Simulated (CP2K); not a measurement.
The C K edge of 3-fluoropyridine was computed by TDDFT (CP2K XAS_TDP, aug-cc-pVDZ, TDA) at these levels: PBE0, PBEh(45%) and PBEh(45%) + GW2X. The first three lines of C2 (bonded to 2 C and F) with a strength over 0.0015, energy in eV and strength:

```
run           first          second           third
  1  289.40 (0.058)  291.95 (0.046)  294.38 (0.002)
  2  277.99 (0.036)  278.36 (0.009)  280.36 (0.023)
  3  283.59 (0.059)  286.13 (0.047)  288.57 (0.002)
```

Question: Which run is which?

Run 1: PBEh(45%) + GW2X (45 % exact exchange). Run 2: PBE0 (25 % exact exchange). Run 3: PBEh(45%) (45 % exact exchange). Self-interaction lifts the core level, so the uncorrected lines rise with the share of exact exchange. The GW2X run keeps the spacings of its parent: 2.55 eV between the first two lines in run 1, 2.54 eV in run 3. Its shift is +5.81 eV, since the Kohn–Sham level at this share of exchange lies that far above the quasiparticle level.

Wall times of the underlying runs (CP2K, core-level spectrum, C5H4FN, 11 atoms, basis aug-cc-pVDZ), all on 2 threads of Arm Neoverse V1, shared host:

| level | runs | wall time |
| --- | --- | --- |
| PBEh(45%), all-electron | 2 | 53 s to 1.9 min each |
| PBE0, all-electron | 1 | 1.8 min |

[Banner, clock and machine lines of the logs are left out without a mark of their own.]

[Logs are printed without paths, hosts, clocks, repeated set-up lines and the standing remarks that a program may print on its own settings, such as how far it seeks lower states.]

[Hosts, paths, dates, database ids (printed as entryN), source tags and the programs' standing remarks are cut or masked in the printed files.]
